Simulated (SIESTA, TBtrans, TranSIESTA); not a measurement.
# two Li(100) faces with their outer planes 2.6 Å apart: electron transport, first of a series, part 3 of 3

How does the conductance change along a series of junctions, the first being two Li(100) faces with their outer planes 2.6 Å apart? The current runs along the third cell vector; the first and last atoms are layers of the leads.

SIESTA 5.4.2, TranSIESTA 5.4.2 and TBtrans 5.4.2; PBE, numerical atomic orbitals (DZP), PseudoDojo norm-conserving files converted to PSML; Green functions with half-infinite leads (the session's first sound run).

So far, transmission at the Fermi level: step 4 (T(E) at 0 V, case gap 2.6 Å) 0.936; step 6 (another cell, case gap 3.1 Å) 0.766; step 8 (another cell, case gap 3.6 Å) 0.612.

### Step 9. The junction at zero bias, case gap 4.1 Å

This step: PBE, numerical atomic orbitals (DZP), PseudoDojo norm-conserving files converted to PSML; open system by non-equilibrium Green functions (TranSIESTA 5.4.2).

Changed here: gap 4.1 Å.

Contents of DEV.fdf:

```
SystemLabel DEV
NumberOfAtoms 12
NumberOfSpecies 1
%block ChemicalSpeciesLabel
  1 3 Li
%endblock ChemicalSpeciesLabel
LatticeConstant 1.0 Ang
%block LatticeVectors
  3.440000 0.000000 0.000000
  0.000000 3.440000 0.000000
  0.000000 0.000000 23.020000
%endblock LatticeVectors
AtomicCoordinatesFormat Ang
%block AtomicCoordinatesAndAtomicSpecies
  0.000000 0.000000 0.860000 1
  1.720000 1.720000 2.580000 1
  0.000000 0.000000 4.300000 1
  1.720000 1.720000 6.020000 1
  0.000000 0.000000 7.740000 1
  1.720000 1.720000 9.460000 1
  0.000000 0.000000 13.560000 1
  1.720000 1.720000 15.280000 1
  0.000000 0.000000 17.000000 1
  1.720000 1.720000 18.720000 1
  0.000000 0.000000 20.440000 1
  1.720000 1.720000 22.160000 1
%endblock AtomicCoordinatesAndAtomicSpecies
XC.Functional GGA
XC.Authors PBE
PAO.BasisSize DZP
PAO.EnergyShift 0.01 Ry
PAO.SplitNorm 0.15
Mesh.Cutoff 300 Ry
ElectronicTemperature 300 K
Spin non-polarized
MaxSCFIterations 200
SCF.MustConverge true
SCF.DM.Tolerance 0.002
SCF.H.Tolerance 0.03 eV
TS.SCF.DM.Tolerance 0.0001
TS.SCF.H.Tolerance 2.205e-04 Ry
SCF.Mixer.Method Pulay
SCF.Mixer.Weight 0.05
SCF.Mixer.History 10
WriteMullikenPop 1
PAO.Polarization.NonPerturbative true
%block kgrid.MonkhorstPack
  8 0 0 0.0
  0 8 0 0.0
  0 0 2 0.0
%endblock kgrid.MonkhorstPack
%block TS.Elecs
  Left
  Right
%endblock TS.Elecs
%block TS.Elec.Left
  HS ELEC.TSHS
  DM-init bulk
  chemical-potential Left
  semi-inf-direction -A3
  electrode-position 1
  bulk true
  Eta 0.0001 eV
  Out-of-core true
  tbt.Out-of-core false
%endblock TS.Elec.Left
%block TS.Elec.Right
  HS ELEC.TSHS
  DM-init bulk
  chemical-potential Right
  semi-inf-direction +A3
  electrode-position end -1
  bulk true
  Eta 0.0001 eV
  Out-of-core true
  tbt.Out-of-core false
%endblock TS.Elec.Right
%block TS.ChemPots
  Left
  Right
%endblock TS.ChemPots
%block TS.ChemPot.Left
  mu V/2
  contour.eq
    begin
      C-Left
      T-Left
    end
%endblock TS.ChemPot.Left
%block TS.Contour.C-Left
  part circle
  from -70.0 eV + V/2 to -10 kT + V/2
  points 40
  method g-legendre
%endblock TS.Contour.C-Left
%block TS.Contour.T-Left
  part tail
  from prev to inf
  points 10
  method g-fermi
%endblock TS.Contour.T-Left
%block TS.ChemPot.Right
  mu -V/2
  contour.eq
    begin
      C-Right
      T-Right
    end
%endblock TS.ChemPot.Right
%block TS.Contour.C-Right
  part circle
  from -70.0 eV - V/2 to -10 kT - V/2
  points 40
  method g-legendre
%endblock TS.Contour.C-Right
%block TS.Contour.T-Right
  part tail
  from prev to inf
  points 10
  method g-fermi
%endblock TS.Contour.T-Right
TS.Elecs.Neglect.Principal true
TS.Contours.Eq.Pole 2.5 eV
%block TS.Contours.nEq
  neq
%endblock TS.Contours.nEq
%block TS.Contour.nEq.neq
  part line
  from -|V|/2 - 5 kT to |V|/2 + 5 kT
  delta 0.02 eV
  method mid-rule
%endblock TS.Contour.nEq.neq
Diag.ParallelOverK true
SaveElectrostaticPotential true
DM.UseSaveDM true
SolutionMethod transiesta
TS.Voltage 0 eV
TS.SCF.dQ.Converge false
TS.Contours.nEq.Eta 0.005 eV
```

Command:

```console
$ OMP_NUM_THREADS=1 mpirun -n 4 siesta DEV.fdf > s3.scf0.out
```

Log:

```text
[...]
initatomlists: Number of atoms, orbitals, and projectors:     12    72    96
siesta: k-grid: Number of k-points = 77
ts: Voltage                                         =    0.0000 Volts
Attempting to read DM, EDM from TSDE file... Failed...
Attempting to read DM from file... Failed...
InitMesh: MESH = 36 x 36 x 240 = 311040
[...]
iscf     Eharris(eV)        E_KS(eV)     FreeEng(eV)     dDmax    Ef(eV) dHmax(eV)
[...]
ts-scf:   13    -2470.471318    -2470.464378    -2470.464378  0.000132 -6.082421  0.005201
[...]
ts-scf:   15    -2470.449316    -2470.462451    -2470.462451  0.000296 -6.082421  0.002255
ts-q:    11.352    11.307     0.668    11.307     0.668 -0.441E-02
ts-scf:   16    -2470.458540    -2470.460535    -2470.460535  0.000044 -6.082421  0.000029
[...]
SCF Convergence by DM+H criterion
max |DM_out - DM_in|         :     0.0000438160
max |H_out - H_in|      (eV) :     0.0000286802
     Q(TS) - Q(dev)          :    -0.0044131987
SCF cycle converged after 16 iterations
Total charge                  [Q]  :     35.99559
Excess charge                [dQ]  : -4.41320E-03
siesta:         Total =   -2349.501241
siesta:         Fermi =      -6.082421
Job completed
```

Run time: 28 s. Hardware: 4 MPI ranks of Arm Neoverse V1, shared host; peak memory 0.81 GiB.

The open region is not held to a fixed charge; it ends 0.0044 electron under neutrality, which is small.

### Step 10. T(E) at 0 V, case gap 4.1 Å

This step: PBE, numerical atomic orbitals (DZP), PseudoDojo norm-conserving files converted to PSML; open system by non-equilibrium Green functions (TBtrans 5.4.2).

Contents of TBT.fdf:

```
TS.Voltage 0 eV
%block TBT.k
  14 0 0 0.0
  0 14 0 0.0
  0 0 1 0.0
%endblock TBT.k
%block TBT.Contour.line
  from -1.02 eV to 1.02 eV
  delta 0.04 eV
  method mid-rule
%endblock TBT.Contour.line
TBT.T.Bulk true
TBT.DOS.Gf true
TBT.T.Eig 0
TBT.Elecs.Eta 0.0001 eV
%include DEV.fdf
```

Command:

```console
$ OMP_NUM_THREADS=1 mpirun -n 4 tbtrans TBT.fdf > s3.tbt0.out
```

Log:

```text
[set-up: chosen lines alone; mixer, timer, moment and ruler lines and repeats of a warning are left out throughout]
                           *  WELCOME TO TBtrans  *
reinit: Reading from file TBT.fdf
reinit: System Label: DEV
tbt: Number of transport k-points = 100
tbt: Electronic temperature (reference)             =  300.0000 K
tbt: No applied bias
tbt:           >> Electrodes <<
tbt: >> Left
tbt:   Chemical shift                               =    0.000000 eV
tbt:   Electronic temperature                       =  300.000000 K
[...]
Overlap          :  S(23,2357)|@R=2 = -0.655E-05
 Right principal cell is extending out with 64 elements:
    Atom 1 connects with atom 4
    Orbital 5 connects with orbital 23
    Hamiltonian value: |H(5,3551)|@R=-2 =  0.223E-02 eV
    Overlap          :  S(5,3551)|@R=-2 = -0.655E-05
Region (4): [A]-device
  [ 5 -- 8 ]
  [ 1 -- 4 ]
  [ 5 -- 8 ]
  [ 9 -- 12 ]
  [ 5 -- 8 ]
Region (2): [TRI] device region
tbt: [memory] sum of electrode and sparse: 1.314 MB
tbt: Estimated file size of DEV.TBT.nc: 1.466 MB
[...]
Currents (ensure entire Fermi function window):
Left -> Right, V [V] / I [A]:  0.00000     V /  0.00000     A
Left -> Right, V [V] / P [W]:  0.00000     V /  0.00000     W
```

Elapsed: 4.5 s, on 4 MPI ranks; peak memory 0.19 GiB.

One spin. The transmission by energy, zero at the Fermi level:

energy (eV), transmission and a bar from the least value:
```
   -1.000      0.219 
   -0.920      0.241 ##
   -0.880      0.249 ##
   -0.800      0.267 ####
   -0.720      0.286 #####
   -0.640      0.303 #######
   -0.600      0.314 #######
   -0.520      0.333 #########
   -0.440      0.352 ##########
   -0.360      0.371 ############
   -0.320      0.383 #############
   -0.240      0.402 ##############
   -0.160      0.422 ################
   -0.120      0.433 #################
   -0.040      0.454 ##################
    0.000      0.465 ###################
    0.040      0.476 ####################
    0.120      0.498 ######################
    0.160      0.509 #######################
    0.240      0.533 #########################
    0.320      0.556 ##########################
    0.360      0.570 ###########################
    0.400      0.586 #############################
    0.440      0.583 ############################
    0.520      0.563 ###########################
    0.600      0.591 #############################
    0.640      0.602 ##############################
    0.720      0.579 ############################
    0.800      0.585 #############################
    0.880      0.570 ###########################
    0.920      0.565 ###########################
    1.000      0.530 ########################
```

The conductance is 0.465 G0, 0.50 times that of the case gap 2.6 Å. By hand: Mott's formula S = −(π²k²T/3e) d ln T/dE has the factor 7.33 µV/K × eV at 300 K; T(−0.05 eV) = 0.4514 and T(+0.05 eV) = 0.4783 give a slope of 0.579 per eV and S ≈ -4.24 µV/K, against -4.26 from the full integral. Per area that is a resistance of 0.00329 Ω µm², or 2.04 fΩ m² once the contact resistance of the lead's 1.225 channels (thermal mean) is taken off.

### Step 11. The junction at zero bias, case gap 4.6 Å

This step: PBE, numerical atomic orbitals (DZP), PseudoDojo norm-conserving files converted to PSML; open system by non-equilibrium Green functions (TranSIESTA 5.4.2).

Changed here: gap 4.6 Å.

DEV.fdf, as its differences from that of step 9:

```diff
@@ -10,3 +10,3 @@
   0.000000 3.440000 0.000000
-  0.000000 0.000000 23.020000
+  0.000000 0.000000 23.520000
 %endblock LatticeVectors
@@ -20,8 +20,8 @@
   1.720000 1.720000 9.460000 1
-  0.000000 0.000000 13.560000 1
-  1.720000 1.720000 15.280000 1
-  0.000000 0.000000 17.000000 1
-  1.720000 1.720000 18.720000 1
-  0.000000 0.000000 20.440000 1
-  1.720000 1.720000 22.160000 1
+  0.000000 0.000000 14.060000 1
+  1.720000 1.720000 15.780000 1
+  0.000000 0.000000 17.500000 1
+  1.720000 1.720000 19.220000 1
+  0.000000 0.000000 20.940000 1
+  1.720000 1.720000 22.660000 1
 %endblock AtomicCoordinatesAndAtomicSpecies
```

Command:

```console
$ OMP_NUM_THREADS=1 mpirun -n 4 siesta DEV.fdf > s4.scf0.out
```

Log:

```text
[...]
initatomlists: Number of atoms, orbitals, and projectors:     12    72    96
siesta: k-grid: Number of k-points = 77
ts: Voltage                                         =    0.0000 Volts
Attempting to read DM, EDM from TSDE file... Failed...
Attempting to read DM from file... Failed...
InitMesh: MESH = 36 x 36 x 250 = 324000
[...]
iscf     Eharris(eV)        E_KS(eV)     FreeEng(eV)     dDmax    Ef(eV) dHmax(eV)
[...]
ts-scf:    9    -2470.340929    -2470.265564    -2470.265564  0.000796 -6.083936  0.130448
[...]
ts-scf:   11    -2470.069947    -2470.366282    -2470.366282  0.006393 -6.083936  0.005079
ts-q:    11.366    11.307     0.661    11.307     0.661 -0.548E-02
ts-scf:   12    -2470.357302    -2470.361898    -2470.361898  0.000083 -6.083936  0.000796
[...]
SCF Convergence by DM+H criterion
max |DM_out - DM_in|         :     0.0000825784
max |H_out - H_in|      (eV) :     0.0007959447
     Q(TS) - Q(dev)          :    -0.0054752374
SCF cycle converged after 12 iterations
Total charge                  [Q]  :     35.99452
Excess charge                [dQ]  : -5.47524E-03
siesta:         Total =   -2349.402604
siesta:         Fermi =      -6.083936
Job completed
```

It took 26 s on 4 MPI ranks; peak memory 0.81 GiB.

The open region is not held to a fixed charge; it ends 0.0055 electron under neutrality, which is small.

### Step 12. T(E) at 0 V, case gap 4.6 Å

This step: PBE, numerical atomic orbitals (DZP), PseudoDojo norm-conserving files converted to PSML; open system by non-equilibrium Green functions (TBtrans 5.4.2).

TBT.fdf is that of step 10.

Command:

```console
$ OMP_NUM_THREADS=1 mpirun -n 4 tbtrans TBT.fdf > s4.tbt0.out
```

Log:

```text
[set-up: chosen lines alone; mixer, timer, moment and ruler lines and repeats of a warning are left out throughout]
                           *  WELCOME TO TBtrans  *
reinit: Reading from file TBT.fdf
reinit: System Label: DEV
tbt: Number of transport k-points = 100
tbt: Electronic temperature (reference)             =  300.0000 K
tbt: No applied bias
tbt:           >> Electrodes <<
tbt: >> Left
tbt:   Chemical shift                               =    0.000000 eV
tbt:   Electronic temperature                       =  300.000000 K
[...]
Overlap          :  S(23,2357)|@R=2 = -0.655E-05
 Right principal cell is extending out with 64 elements:
    Atom 1 connects with atom 4
    Orbital 5 connects with orbital 23
    Hamiltonian value: |H(5,3551)|@R=-2 =  0.223E-02 eV
    Overlap          :  S(5,3551)|@R=-2 = -0.655E-05
Region (4): [A]-device
  [ 5 -- 8 ]
  [ 1 -- 4 ]
  [ 5 -- 7 ]
  [ 9 -- 12 ]
  [ 6 -- 8 ]
Region (2): [TRI] device region
tbt: [memory] sum of electrode and sparse: 1.299 MB
tbt: Estimated file size of DEV.TBT.nc: 1.466 MB
[...]
Currents (ensure entire Fermi function window):
Left -> Right, V [V] / I [A]:  0.00000     V /  0.00000     A
Left -> Right, V [V] / P [W]:  0.00000     V /  0.00000     W
```

Run time: 4.5 s. Hardware: 4 MPI ranks; peak memory 0.19 GiB.

One spin. Table of transmission by energy, zero at the Fermi level:

```csv
energy (eV),transmission
-1.000,0.123
-0.920,0.139
-0.800,0.159
-0.720,0.174
-0.600,0.197
-0.520,0.212
-0.440,0.228
-0.320,0.255
-0.240,0.272
-0.160,0.290
-0.040,0.319
0.000,0.329
0.040,0.339
0.160,0.370
0.240,0.393
0.320,0.417
0.440,0.454
0.520,0.448
0.600,0.481
0.720,0.490
0.800,0.507
0.920,0.490
1.000,0.472
```

The conductance is 0.329 G0, 0.35 times that of the case gap 2.6 Å. Per area that is a resistance of 0.00464 Ω µm², or 3.40 fΩ m² once the contact resistance of the lead's 1.225 channels (thermal mean) is taken off.

### Step 13. Self-consistent junction, 0 V, case gap 5.2 Å

This step: PBE, numerical atomic orbitals (DZP), PseudoDojo norm-conserving files converted to PSML; open system by non-equilibrium Green functions (TranSIESTA 5.4.2).

Changed here: gap 5.2 Å.

DEV.fdf, as its differences from that of step 11:

```diff
@@ -10,3 +10,3 @@
   0.000000 3.440000 0.000000
-  0.000000 0.000000 23.520000
+  0.000000 0.000000 24.120000
 %endblock LatticeVectors
@@ -20,8 +20,8 @@
   1.720000 1.720000 9.460000 1
-  0.000000 0.000000 14.060000 1
-  1.720000 1.720000 15.780000 1
-  0.000000 0.000000 17.500000 1
-  1.720000 1.720000 19.220000 1
-  0.000000 0.000000 20.940000 1
-  1.720000 1.720000 22.660000 1
+  0.000000 0.000000 14.660000 1
+  1.720000 1.720000 16.380000 1
+  0.000000 0.000000 18.100000 1
+  1.720000 1.720000 19.820000 1
+  0.000000 0.000000 21.540000 1
+  1.720000 1.720000 23.260000 1
 %endblock AtomicCoordinatesAndAtomicSpecies
```

Command:

```console
$ OMP_NUM_THREADS=1 mpirun -n 4 siesta DEV.fdf > s5.scf0.out
```

Log:

```text
[...]
initatomlists: Number of atoms, orbitals, and projectors:     12    72    96
siesta: k-grid: Number of k-points = 77
ts: Voltage                                         =    0.0000 Volts
Attempting to read DM, EDM from TSDE file... Failed...
Attempting to read DM from file... Failed...
InitMesh: MESH = 36 x 36 x 256 = 331776
[...]
iscf     Eharris(eV)        E_KS(eV)     FreeEng(eV)     dDmax    Ef(eV) dHmax(eV)
[...]
ts-scf:   13    -2470.301429    -2470.258628    -2470.258628  0.000676 -6.082084  0.006132
[...]
ts-scf:   15    -2470.236953    -2470.252595    -2470.252595  0.000275 -6.082084  0.000169
ts-q:    11.372    11.307     0.657    11.307     0.657 -0.646E-02
ts-scf:   16    -2470.252296    -2470.252450    -2470.252450  0.000003 -6.082084  0.000041
[...]
SCF Convergence by DM+H criterion
max |DM_out - DM_in|         :     0.0000028891
max |H_out - H_in|      (eV) :     0.0000412814
     Q(TS) - Q(dev)          :    -0.0064577224
SCF cycle converged after 16 iterations
Total charge                  [Q]  :     35.99354
Excess charge                [dQ]  : -6.45772E-03
siesta:         Total =   -2349.293156
siesta:         Fermi =      -6.082084
Job completed
```

It took 29 s on 4 MPI ranks; peak memory 0.81 GiB.

The open region is not held to a fixed charge; it ends 0.0065 electron under neutrality, which is small.

### Step 14. Transmission at zero bias, case gap 5.2 Å

This step: PBE, numerical atomic orbitals (DZP), PseudoDojo norm-conserving files converted to PSML; open system by non-equilibrium Green functions (TBtrans 5.4.2).

TBT.fdf is that of step 12.

Command:

```console
$ OMP_NUM_THREADS=1 mpirun -n 4 tbtrans TBT.fdf > s5.tbt0.out
```

Log:

```text
[set-up: chosen lines alone; mixer, timer, moment and ruler lines and repeats of a warning are left out throughout]
                           *  WELCOME TO TBtrans  *
reinit: Reading from file TBT.fdf
reinit: System Label: DEV
tbt: Number of transport k-points = 100
tbt: Electronic temperature (reference)             =  300.0000 K
tbt: No applied bias
tbt:           >> Electrodes <<
tbt: >> Left
tbt:   Chemical shift                               =    0.000000 eV
tbt:   Electronic temperature                       =  300.000000 K
[...]
Overlap          :  S(23,2357)|@R=2 = -0.655E-05
 Right principal cell is extending out with 64 elements:
    Atom 1 connects with atom 4
    Orbital 5 connects with orbital 23
    Hamiltonian value: |H(5,3551)|@R=-2 =  0.223E-02 eV
    Overlap          :  S(5,3551)|@R=-2 = -0.655E-05
Region (4): [A]-device
  [ 5 -- 8 ]
  [ 1 -- 4 ]
  [ 5 -- 7 ]
  [ 9 -- 12 ]
  [ 6 -- 8 ]
Region (2): [TRI] device region
tbt: [memory] sum of electrode and sparse: 1.281 MB
tbt: Estimated file size of DEV.TBT.nc: 1.466 MB
[...]
Currents (ensure entire Fermi function window):
Left -> Right, V [V] / I [A]:  0.00000     V /  0.00000     A
Left -> Right, V [V] / P [W]:  0.00000     V /  0.00000     W
```

The job ended after 4.5 s (4 MPI ranks; peak memory 0.2 GiB).

One spin. The transmission by energy, zero at the Fermi level:

```
energy (eV)  transmission
     -1.000        0.0516
     -0.960        0.0572
     -0.880        0.0640
     -0.840        0.0680
     -0.800        0.0721
     -0.720        0.0810
     -0.680        0.0856
     -0.640        0.0899
     -0.560         0.101
     -0.520         0.106
     -0.440         0.117
     -0.400         0.123
     -0.360         0.130
     -0.280         0.143
     -0.240         0.149
     -0.200         0.156
     -0.120         0.171
     -0.080         0.178
     -0.040         0.186
      0.000         0.194
      0.040         0.202
      0.080         0.211
      0.120         0.219
      0.200         0.237
      0.240         0.247
      0.280         0.257
      0.360         0.280
      0.400         0.298
      0.440         0.302
      0.520         0.307
      0.560         0.321
      0.640         0.362
      0.680         0.351
      0.720         0.365
      0.800         0.393
      0.840         0.394
      0.880         0.392
      0.960         0.368
      1.000         0.378
```

The conductance is 0.194 G0, 0.21 times that of the case gap 2.6 Å. The thermopower is negative, since T(E) rises through the Fermi level. Per area that is a resistance of 0.00786 Ω µm², or 6.61 fΩ m² once the contact resistance of the lead's 1.225 channels (thermal mean) is taken off.

### Step 15. Side by side

The series side by side:

```csv
case,conductance (G₀),thermopower (μV/K)
gap 2.6 Å,0.9353,-2.201
gap 3.1 Å,0.7657,-2.581
gap 3.6 Å,0.6118,-3.293
gap 4.1 Å,0.4649,-4.261
gap 4.6 Å,0.3289,-5.564
gap 5.2 Å,0.1944,-7.600
```

The runs together. Table of transmission by energy, zero at the Fermi level:

```csv
energy (eV),gap 2.6 Å,gap 3.1 Å,gap 3.6 Å,gap 4.1 Å,gap 4.6 Å,gap 5.2 Å
-1.000,0.649,0.492,0.345,0.219,0.123,0.0516
-0.920,0.675,0.517,0.369,0.241,0.139,0.0605
-0.800,0.709,0.549,0.400,0.267,0.159,0.0721
-0.720,0.732,0.571,0.421,0.286,0.174,0.0810
-0.600,0.766,0.604,0.453,0.314,0.197,0.0956
-0.520,0.786,0.624,0.473,0.333,0.212,0.106
-0.400,0.816,0.654,0.503,0.361,0.236,0.123
-0.320,0.839,0.678,0.527,0.383,0.255,0.136
-0.200,0.875,0.710,0.557,0.412,0.281,0.156
-0.120,0.901,0.733,0.579,0.433,0.300,0.171
0.000,0.936,0.766,0.612,0.465,0.329,0.194
0.120,0.969,0.798,0.645,0.498,0.360,0.219
0.200,0.990,0.819,0.667,0.521,0.381,0.237
0.240,1.00,0.829,0.678,0.533,0.393,0.247
0.320,1.00,0.833,0.694,0.556,0.417,0.268
0.400,0.968,0.821,0.705,0.586,0.454,0.298
0.480,0.918,0.778,0.665,0.553,0.434,0.294
0.600,0.904,0.775,0.684,0.591,0.481,0.338
0.640,0.889,0.761,0.677,0.602,0.507,0.362
0.720,0.874,0.745,0.657,0.579,0.490,0.365
0.800,0.876,0.736,0.653,0.585,0.507,0.393
0.880,0.817,0.700,0.631,0.570,0.497,0.392
1.000,0.753,0.644,0.587,0.530,0.472,0.378
```

### Step 16. The series

This step: conductance over a series of junctions (SIESTA post-processed).

The members are gathered to read the trend.

Table of conductance by gap:

```
gap (Å)  conductance (G0 = 2e²/h, a cell)
   2.60                             0.935
   3.10                             0.766
   3.60                             0.612
   4.10                             0.465
   4.60                             0.329
   5.20                             0.194
```

### Step 17. Summary of results

* conductance, gap 2.6 Å: 0.935 G₀
* conductance, gap 5.2 Å: 0.194 G₀

What this shows: The conductance goes from 0.935 to 0.194 G0 as the gap goes from 2.6 to 5.2 Å, falling at every step. At the widest gap some transverse wave vectors still pass with T up to 0.78, so this is not plain tunnelling and no barrier height is read from it. In the case gap 2.6 Å the junction passes 76 % of what the lead's channels allow. The geometry stands as built, unrelaxed. The transverse mesh and the energy step were not refined, so the conductance is not shown to be converged. TranSIESTA warns that the electrodes have fewer than the 20 k-points along the current that it recommends. Of the session's 19 records, 5 are not shown: repeated electrode runs and relaxations, cycles of the same form as earlier ones, some side tests of settings, or summaries that rest on unsound runs.

[Logs are printed without paths, hosts, clocks, repeated set-up lines and the standing remarks that a program may print on its own settings, such as how far it seeks lower states.]

[Hosts, paths, dates, database ids (printed as entryN), source tags and the programs' standing remarks are cut or masked in the printed files.]

[The hand estimate by Mott's formula is printed only where it lies within 25 % of the full integral.]
